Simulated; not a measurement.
Entries from a set of simulations; values are calculated unless marked as measured.

### InAs wire along [111], 38 atoms a period, H-terminated: bands along the axis

The cell holds 68 atoms: 19 In, 19 As and 30 H. Cell: a = 18.461 Å, b = 20.048 Å, c = 10.738 Å, α = 90.0°, β = 90.0°, γ = 90.0°. Vacuum lies along a and b. The structure's axis is c.

```
method              : DFT PBE, plane waves, PAW; relaxation of a wire's period; PAW set soft_1 (and 1 further level or step)
program             : unnamed code
settings of one run : cutoff 420 eV, 1×1×8 k-mesh, Fermi-Dirac occupations, smearing width 0.05 eV, PAW set soft 1
cost                : 3 runs, 3.7 h in all on 4 threads of Arm Neoverse V1, shared host (the runs of this entry)
notes               : Values taken over the cell’s volume include its vacuum. The program’s warnings: slots ram shed.
cell length, PBE    : 10.74 Å
gap, PBE            : 1.68 eV
```

Under PBE the cell's length is 10.74 Å, and a gap of 1.68 eV makes it a semiconductor. Plain hydrogen on a compound's surface is a simple closure: it may leave surface states, and facets that end in unlike atoms put a field across the wire, both of which shrink the gap.

[Logs are printed without paths, hosts, clocks, repeated set-up lines and the standing remarks that a program may print on its own settings, such as how far it seeks lower states.]

[Hosts, paths, dates, database ids (printed as entryN), source tags and the programs' standing remarks are cut or masked in the printed files.]
